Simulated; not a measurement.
# SiC/BP/Cd: a contact from a semiconductor to a metal, part 3 of 6

Is SiC/BP/Cd a contact for electrons or for holes? The semiconductor is SiC zinc blende(111), undoped, with its far face capped by hydrogen, and the metal is Cd hcp(0001), with BP zinc blende(111) between them (whole bilayers). After relaxation the nearest pair at the metal is Cd–B at 2.79 Å, at a slant. The common net has a side of 3.097 Å, which strains the semiconductor by +0.0 %, the layer between by -3.7 % and the metal by +2.2 %, against typed lattice constants near PBE's. The first steps treat the bulk crystals alone.

PBE DFT, plane waves, PAW files (the session's first sound run).

So far. Step 4 (Relaxation): The largest force component on a free atom ends at 0.010 eV/Å. At one or more of this run's solves the program warned of density in the dipole ramp over its bound, where dipole, forces and levels can be off.

### 5. T(E) from the semiconductor into the metal, atomic planes in the barrier 4, gap between the electrodes 7.72 Å

This step: PBE DFT, plane waves, PAW files; ballistic transmission by layer matching between semi-infinite leads.

System of this step: SiC/BP/Cd. The cell holds 31 atoms: 7 C, 7 Si, 2 P, 2 B, 12 Cd and 1 H. Cell: a = 3.097 Å, b = 3.097 Å, c = 69.582 Å, α = 90.0°, β = 90.0°, γ = 120.0°. Regions: left electrode, 14 atoms (7 C and 7 Si); barrier, 4 atoms (2 P and 2 B); right electrode, 12 atoms (12 Cd). Vacuum lies along c.

The semiconductor is one lead and the metal the other. The lead's open channels mark its band edges against the Fermi level.

input.yaml

```yaml
crystal:
  lattice:
    - [3.097, 0.0, 0.0]
    - [-1.5485, 2.6820806755, 0.0]
    - [0.0, 0.0, 69.5819214708]
  atoms:
    - { symbol: C, position: [0.66666667, 0.33333333, 0.1164095476] }
    - { symbol: Si, position: [0.0, 0.0, 0.1254939379] }
    - { symbol: C, position: [0.0, 0.0, 0.1527504876] }
    - { symbol: Si, position: [0.33333333, 0.66666667, 0.1618348779] }
    - { symbol: C, position: [0.33333333, 0.66666667, 0.1890914275] }
    - { symbol: Si, position: [0.66666667, 0.33333333, 0.1981758179] }
    - { symbol: C, position: [0.66666667, 0.33333333, 0.2254323675] }
    - { symbol: Si, position: [0.0, 0.0, 0.2345167578] }
    - { symbol: C, position: [0.0, 0.0, 0.2617733075] }
    - { symbol: Si, position: [0.33333333, 0.66666667, 0.2708576978] }
    - { symbol: C, position: [0.33333333, 0.66666667, 0.2981142474] }
    - { symbol: Si, position: [0.66666667, 0.33333333, 0.3071986378] }
    - { symbol: C, position: [0.66666667, 0.33333333, 0.334713416] }
    - { symbol: Si, position: [0.0, 0.0, 0.3432865455] }
    - { symbol: P, position: [0.0, 0.0, 0.3762796209] }
    - { symbol: B, position: [0.33333333, 0.66666667, 0.3860280823] }
    - { symbol: P, position: [0.33333333, 0.66666667, 0.414374514] }
    - { symbol: B, position: [0.66666667, 0.33333333, 0.4235753215] }
    - { symbol: Cd, position: [0.0, 0.0, 0.4542779718] }
    - { symbol: Cd, position: [0.33333333, 0.66666667, 0.4912642721] }
    - { symbol: Cd, position: [0.0, 0.0, 0.5280691369] }
    - { symbol: Cd, position: [0.33333333, 0.66666667, 0.5693280279] }
    - { symbol: Cd, position: [0.0, 0.0, 0.610586919] }
    - { symbol: Cd, position: [0.33333333, 0.66666667, 0.6518458101] }
    - { symbol: Cd, position: [0.0, 0.0, 0.6931047011] }
    - { symbol: Cd, position: [0.33333333, 0.66666667, 0.7343635922] }
    - { symbol: Cd, position: [0.0, 0.0, 0.7756224832] }
    - { symbol: Cd, position: [0.33333333, 0.66666667, 0.8168813743] }
    - { symbol: Cd, position: [0.0, 0.0, 0.8581402653] }
    - { symbol: Cd, position: [0.33333333, 0.66666667, 0.8993991564] }
    - { symbol: H, position: [0.66666667, 0.33333333, 0.1006008436] }
kpoints:
  mp_grid: { grid: [12, 12, 1] }
scf:
  occupations: { method: fermi_dirac, width: 0.1 }
  max_iter: 150
hamiltonian:
  xc: pbe
efield:
  axis: 3
  dipole_correction: true
output:
  transmission:
    kmesh: [18, 18]
    e_range: [-2.5, 2.5]
    de: 0.05
    leads: [[5, 7], [24, 26]]
  dos: { projected: true, e_range: [-6, 5], de: 0.05 }
  write_potential: true
  write_density: true
  volumetric_format: npy
  elf: true
```

Started as:

```
dft run input.yaml --threads 4 --pin off --max-ram 16384MiB --backend cpu --events-out ev --progress --plain --runs-dir out
```

Numbers of over 12 decimals in the logs are rounded to 6 here.

The log of the run:

```text
[...]
Crystal: 31 atoms, lattice volume = 577.976 Å³
Basis set: ecut = 420 eV, 11261 PW (Γ)
Bands: 188, of which v1, the nominal top of the filled ones, is band 157 counted from 1 (156 counted from 0)
Symmetry: 6 space group operations
[...]
k-points: 19 of 144 (time reversal used)
[...]
SCF iter   1: F=—  HF=-107102.980318 eV  |F-HF|=—  |Δ(HF+E_count)|=         —  Δρ=2.87e-3  dr2=3.30e0  ethr=1.77e-3  p=-0.039 e·Å  D=-1.21e-2 V/Å  ΔV_dip=0.84 eV  dr2_dipole=3.26e0  V_vac-E_F(+/−)=3.55/2.74 eV  ⟨swp⟩=8.2  Hψ=15790  notcnv=0  defer=144
[...]
SCF iter  14: F=-107102.859745 eV  HF=-107102.859745 eV  |F-HF|=1.07e-7  |Δ(HF+E_count)|=   3.45e-9  Δρ=9.76e-7  dr2=4.47e-8  ethr=3.19e-11  p=-0.049 e·Å  D=-1.52e-2 V/Å  ΔV_dip=1.06 eV  dr2_dipole=7.01e-8  V_vac-E_F(+/−)=3.79/2.77 eV  ⟨swp⟩=13.8  Hψ=14506  notcnv=0
[...]
SCF 1 converged in 14 iterations: F = -107102.859745 eV  dr2 = 4.47e-8
[...]
transmission: 212 of 2072 steps passed
transmission: 420 of 2072 steps passed
[...]
transmission: 2072 of 2072 steps passed
WARN: The output density's exchange-correlation potential varies sharply where the density is thin. Do not read a vacuum level from v_tot or v_xc, or from such a field of the output density. On a cell that repeats whose density bears no net charge and no dipole along the vacuum's axis use v_es (v_loc + v_h of the components); under efield.dipole_correction with no amplitude use v_es + v_field, which holds any externa [...]
SCF converged after 14 iterations
Free energy (F): -107102.859745 eV
[...]
Internal energy: -107102.698055 eV  (E = F + TS)
E sigma→0 (E₀):  -107102.778900 eV
Entropy (-TS):   -0.161690 eV (-5.216 meV/atom)
Fermi energy:    9.472450 eV
Dipole field:    D = -0.015421 V/Å  (p = -0.049255 e·Å, saw-weighted, corrected)
Work function:   Φ+ = 3.7998 eV (in doubt: plateau slope 2.3e-1 eV/Å)   Φ− = 2.7581 eV
[...]
--- Band table (eV; the first three rows and the last of 19) ---
  k-point 0: bands = [... 153 lower, 8.0733, 8.0733, 8.1542, 8.6766, 8.6766, 8.9251, 9.8873, 10.8380, ... 27 higher]
  k-point 1: bands = [... 153 lower, 7.7303, 7.9875, 7.9953, 8.3147, 8.4600, 9.0811, 10.0348, 10.9763, ... 27 higher]
  k-point 2: bands = [... 153 lower, 7.4777, 7.7667, 7.9388, 8.1110, 8.6903, 9.5123, 10.4444, 11.3423, ... 27 higher]
  k-point 18: bands = [... 153 lower, 9.7890, 9.9060, 9.9610, 9.9630, 10.1027, 10.2592, 10.3050, 10.3837, ... 27 higher]
--- Transmission ---
  basis      : 73 plane waves across, 56 finite elements along
  points     : 37, standing for a mesh of 18 x 18
  energies   : 101 from -2.500000 to 2.500000 eV about the Fermi level, 0.050000 eV apart; the leads are filled to 0.000000 eV, and channels, transmission and decay are at 0.000000 eV
  crystal 0  : C1Si1, at the sites [5, 7], period 2.5287 Å, over 15.17 Å; its Hamiltonian steps by up to 122.8 meV: too much for a lead, lay more layers or, if its atoms are ordered, name the step of that order
    offset         : up to 0.0000 Å between an atom of the period and one for which it stands
    channels       : 2.777778e-2 a spin
    conductance    : none, the energies end too early or step too widely for 300 K: set another output.transmission.e_range or a lower de, or, where they end at an eighth of basis.ecutwfc, a higher one
    slowest decay  : 0.0802 /Å at (0.4444, 0.0556)
  crystal 1  : Cd2, at the sites [24, 26], period 5.7417 Å, over 28.71 Å; its Hamiltonian steps by up to 8.2 meV
[...]
channels       : 7.561728e-1 a spin
[...]
slowest decay  : 0.0322 /Å at (0.2778, 0.1667)
  junction   : crystal 0 to crystal 1, 16.95 to 46.79 Å
    transmission   : 1.964755e-3 a spin
[...]
```

It took 3.9 min on 4 threads of Arm Neoverse V1, shared host; peak memory 3.7 GiB.

Reading the cycles: dr2 is the Hartree energy of the density residual (eV), the measure of convergence; HF is the Harris–Foulkes estimate of the energy, which meets the free energy F at convergence.

Numbers from this step:

```
free energy                                         : -107102.8597 eV
Fermi energy                                        : 9.472 eV
level to which the leads are filled                 : 0 eV from the Fermi level
transmission at the Fermi level (a spin, zone mean) : 0.001965
channels of the lower lead                          : 0.02778
channels of the upper lead                          : 0.7562
potential step in the lower lead                    : 122.8 meV
potential step in the upper lead                    : 8.2 meV
```

One spin. Transmission, zone mean against energy, zero at the Fermi level:

energy (eV), transmission, zone mean and a bar:
```
    -2.50      0.165 ############
    -2.35      0.102 #######
    -2.25      0.086 ######
    -2.10      0.065 #####
    -1.95      0.045 ###
    -1.80      0.028 ##
    -1.70      0.029 ##
    -1.55      0.005 
    -1.40      0.000 
    -1.30      0.000 
    -1.15      0.000 
    -1.00      0.000 
    -0.90      0.000 
    -0.75      0.000 
    -0.60      0.000 
    -0.45      0.000 
    -0.35      0.000 
    -0.20      0.000 
    -0.05      0.002 
     0.00      0.002 
     0.05      0.004 
     0.20      0.015 #
     0.35      0.017 #
     0.45      0.021 #
     0.60      0.033 ##
     0.75      0.058 ####
     0.90      0.069 #####
     1.00      0.078 ######
     1.15      0.084 ######
     1.30      0.122 #########
     1.40      0.125 #########
     1.55      0.169 ############
     1.70      0.195 ##############
     1.80      0.205 ###############
     1.95      0.273 ###################
     2.10      0.263 ###################
     2.25      0.308 ######################
     2.35      0.385 ###########################
     2.50      0.421 ##############################
```

One spin. Open channels, zone mean against energy, zero at the Fermi level:

```
energy (eV)  lower lead  upper lead
     -2.400       0.861       0.744
     -2.200       0.620       0.744
     -2.000       0.435       0.790
     -1.800       0.287       0.781
     -1.600       0.120       0.799
     -1.400           0       0.762
     -1.200           0       0.818
     -1.000           0       0.762
     -0.800           0       0.781
     -0.600           0       0.762
     -0.400           0       0.688
     -0.200           0       0.664
      0.000      0.0278       0.756
      0.200      0.0648       0.904
      0.400       0.120       0.892
      0.600       0.176       0.855
      0.800       0.213        1.11
      1.000       0.306        1.06
      1.200       0.343        1.13
      1.400       0.361        1.17
      1.600       0.472        1.13
      1.800       0.528        1.30
      2.000       0.602        1.23
      2.200       0.639        1.29
      2.400       0.843        1.35
```

Transmission over k1 and k2. At 0.0000 eV from the Fermi level.

Ten even steps from '_' (0.000) to '@' (0.212):
```
____________________________________
____________________________________
____________________________________
____________________________________
____________________________________
____________________________________
____________________________________
____________________________________
@@__________________________________
____________________________________
____________________________________
____________________________________
____________________________________
____________________________________
____________________________________
____________________________________
____________________________________
@@________________@@________________
```
Columns: k1 (b1) from -0.5 to 0.444; rows upwards: k2 (b2) from -0.5 to 0.444.

Projected DOS an atom over height of the atomic layer and energy from the Fermi level. Layers: H C Si C Si C Si C Si C Si C Si C Si P B P B Cd Cd Cd Cd Cd Cd Cd Cd Cd Cd Cd Cd; projections on atoms miss part of the total, and the computed bands can run out at the top of the range; a column is the mean of 2 neighbouring layers, the last of those left over.

Ten even steps from '_' (0.000 states/eV) to '@' (0.629 states/eV), each cell a mean:
```
::++==--======%%**--____________
::++==========##**--____________
::++========++##++--____________
::====++++++++%%**--____________
::::::::::--==++==::..__________
..::::::::::--**==::............
__..........::--::::::..........
____........::--..--::::::..::::
____________......--::--::::::::
____________....__--::::--::::::
__________________::............
________________..--::::::::::::
________________..--::::::::::--
::::::::..____..--++------------
==++++++==--..::==++----------==
++######****----++++::--========
++@@%%%%%%%%**++**==--==========
++@@##%%%%%%%%****==----------==
++@@%%%%%%%%######==::--------==
++##%%##%%%%@@####==----====----
++++******##%%**##==----::--::--
**==++++++**##****==::::--::----
```
Columns: height of the atomic layer (Å) from 7.55 to 62.6 (not evenly spaced); rows upwards: energy from the Fermi level (eV) from -6 to 5.

Valence density in the ca plane at fractional y = 0.667, with atoms of Si and C and B and P and Cd within 0.2 Å of it. It is the smooth field of the valence electrons, not physical close to the nuclei.

Ten even steps from '0' (0.0 e/Å³) to '9' (1.8 e/Å³), each cell a mean:
```
00000000000000000000123431112221100111111124
00000000000000000000124431112221000111111124
00000000000000000000012221011222111223210112
00000000000000000000001110001221123465310001
00000000000000000000000000001110135898410000
00000000000000000000000000001100136998410000
00000000000000000000000100001221123576310000
00000000000000000000012211011222111233210112
```
Columns run along c (16.0 Å, from fractional 0.00 to 0.23 of the cell), rows up along a (3.1 Å). Atoms in or near the plane, at fractional coordinates: Si at (0.16, 0.33), C at (0.19, 0.33).

Electrostatic potential energy in the ca plane at fractional y = 0.667, with atoms of Si and C and B and P and Cd within 0.2 Å of it. With pseudopotentials it is smooth inside the atoms' cores, unlike the true potential.

Ten even steps from '0' (-36 eV) to '9' (13 eV), each cell a mean:
```
99999999999999999999887788998899999877789877
99999999999999999999887778998899999876789877
99999999999999999999988889998778999888899988
99999999999999999999999999986224886468999999
99999999999999999999999999972000660027999999
99999999999999999999999999971000660017999999
99999999999999999999999999985113785368999999
99999999999999999999988889998778999888899988
```
Columns run along c (16.0 Å, from fractional 0.01 to 0.24 of the cell; values clipped at the 3rd and 97th percentile), rows up along a (3.1 Å). Atoms in or near the plane, at fractional coordinates: Si at (0.16, 0.33), C at (0.19, 0.33).

ELF in the ca plane at fractional y = 0.667, with atoms of Si and C and B and P and Cd within 0.2 Å of it. It is the smooth field of the valence electrons, not physical close to the nuclei.

Ten even steps from '0' (0.00) to '9' (0.92), each cell a mean:
```
00000000000000013445799843467762113554346899
00000000000000013555799843467762012443346899
00000000000000001223578632368863346886323678
00000000000000000001234311257644787887311233
00000000000000000000001000132225995267300001
00000000000000000000000000132225994157300000
00000000000000000000123211256534787787300123
00000000000000001123578632368863357887323577
```
Columns run along c (16.0 Å, from fractional 0.01 to 0.24 of the cell), rows up along a (3.1 Å). Atoms in or near the plane, at fractional coordinates: Si at (0.16, 0.33), C at (0.19, 0.33).

The semiconductor's channels close between -1.55 and -0.10 eV. In the worse lead the potential repeats within 123 meV, which the program flags as too much for a lead, so a field runs through the lead, as a polar stacking gives, or the lead is short. At one or more of this run's solves the program warned of density in the dipole ramp over its bound, where dipole, forces and levels can be off.

(Continued in part 4 of 6.)

[Logs are printed without paths, hosts, clocks, repeated set-up lines and the standing remarks that a program may print on its own settings, such as how far it seeks lower states.]

[Hosts, paths, dates, database ids (printed as entryN), source tags and the programs' standing remarks are cut or masked in the printed files.]
